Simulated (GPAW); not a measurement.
Computed results, one entry a study.

```cif
data_in10fe
_symmetry_space_group_name_H-M 'P 1'
_symmetry_Int_Tables_number 1
_cell_length_a 9.0000
_cell_length_b 9.0000
_cell_length_c 31.7510
_cell_angle_alpha 90.000
_cell_angle_beta 90.000
_cell_angle_gamma 90.000
_cell_volume 2571.83
loop_
_atom_site_label
_atom_site_type_symbol
_atom_site_fract_x
_atom_site_fract_y
_atom_site_fract_z
_atom_site_occupancy
In1 In 0.50000 0.50000 0.04646 1
In2 In 0.50000 0.50000 0.13937 1
In3 In 0.50000 0.50000 0.23228 1
In4 In 0.50000 0.50000 0.32519 1
In5 In 0.50000 0.50000 0.41810 1
Fe6 Fe 0.50000 0.50000 0.50000 1
In7 In 0.50000 0.50000 0.58190 1
In8 In 0.50000 0.50000 0.67481 1
In9 In 0.50000 0.50000 0.76772 1
In10 In 0.50000 0.50000 0.86063 1
In11 In 0.50000 0.50000 0.95354 1
_calc_subject 'Ballistic transport through an In chain with one Fe atom in line, cheap and dear'
_calc_method 'GPAW LCAO, PAW setups; Landauer transmission from Green's functions with principal layers (ASE), zero bias (and 1 further level or step)'
_calc_program 'GPAW 26.7.0'
_calc_settings_of_one_run 'DZP basis, PBE, grid spacing 0.18 Å, smearing width 0.1 eV, energies (-3, 3, 0.075) eV, broadening 0.0001 eV, 1×1×3 SCF mesh, 13 k-points along the leads, period 8.85 Å, temperature 300 K, bias (0.1, 0.2, 0.5, 1, 1.5, 2) V, collinear spin, starting moments 0 0 0 0 0 3 0 0 0 0 0 μB'
_calc_cost '6 runs, 30 min in all on 1 thread of Arm Neoverse V2, shared host (the runs of this entry)'
_calc_notes 'The geometry was built from estimated bond lengths and not relaxed, so the numbers describe this model structure. Spin-orbit coupling is left out, which matters for the heavy atoms here. The currents use the zero-bias T(E) throughout, which holds only while the bias is small against the distance to the nearest feature. One magnetic start was tried; another order may lie lower. Within about eight thermal energies of the Fermi level ln T(E) bends sharply from one computed energy to the next, or the lead’s channel count changes, so the thermal averages, above all the thermopower, rest on an interpolation that may be rough.'
_calc_conductance '1.40 G₀'
_calc_transmission_at_the_fermi_level_mean_of_the_spins '1.31'
_calc_open_channels_of_the_lead_there '3'
```

[Logs are printed without paths, hosts, clocks, repeated set-up lines and the standing remarks that a program may print on its own settings, such as how far it seeks lower states.]

[Hosts, paths, dates, database ids (printed as entryN), source tags and the programs' standing remarks are cut or masked in the printed files.]
